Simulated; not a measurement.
# Calculated records

**Gaps and forces of random alloy of the diamond Si-Ge line, x = 0.5 (64 atoms) up the ladder of functionals**

The cell holds 64 atoms: 32 Ge and 32 Si. Its edges and angles: a = 11.229 Å, b = 11.229 Å, c = 11.229 Å, α = 90.0°, β = 90.0°, γ = 90.0°. It derives from Si (diamond Si-Ge) and Ge, repeated 2×2×2. diamond Si-Ge: 64 atoms, 32 of 64 Si sites given to Ge at random, cell and internal coordinates interpolated linearly between the end members (Vegard's rule); not relaxed, displaced by a Gaussian of 0.02 A. Lattice constants are starting values near those of PBE.

```yaml
method: Kohn-Sham DFT, PBE, PAW (set soft_2), plane waves (and 7 further levels or steps)
program: unnamed code
settings_of_one_run: cutoff 420 eV, 1×1×1 k-mesh, fixed occupations, threads 4, repeats 1×1×1, PAW set soft 2
cost: 9 runs, 39 min in all on 4 threads of Arm Neoverse V1, shared host (the runs of this entry)
notes: One k-point samples the zone, so gaps and level spacings can miss the band edges. The geometry was built by rule, was displaced at random and isn’t relaxed at this level: its force components are 0.39 eV/Å r.m.s. The host structure and its lattice constant were typed by rule, without a check against the phase diagram.
free_energy_per_atom: -2465.2435 eV/atom
density: 3.78 g/cm³
pressure: -0.01105 GPa
r_m_s_force_component: 0.3855 eV/Å
spacing_of_highest_filled_and_lowest_empty_level: 0.4676 eV
wall_time_of_the_9_dft_runs: 39 min
```

In order of size, the gap is 0.323 eV (LDA), 0.381 eV (PBEsol), 0.468 eV (PBE), 0.724 eV (r2SCAN), 1.16 eV (HSE06), 1.61 eV (B3LYP) and 1.83 eV (PBE0). Among the changes of functional, dispersion, potentials or spin set against this reference that can be judged, functional LDA moves the forces most, by 53 meV/Å r.m.s. (14 %). Left aside here: functional HSE06, support functions (23 meV/Å).

[Logs are printed without paths, hosts, clocks, repeated set-up lines and the standing remarks that a program may print on its own settings, such as how far it seeks lower states.]

[Hosts, paths, dates, database ids (printed as entryN), source tags and the programs' standing remarks are cut or masked in the printed files.]
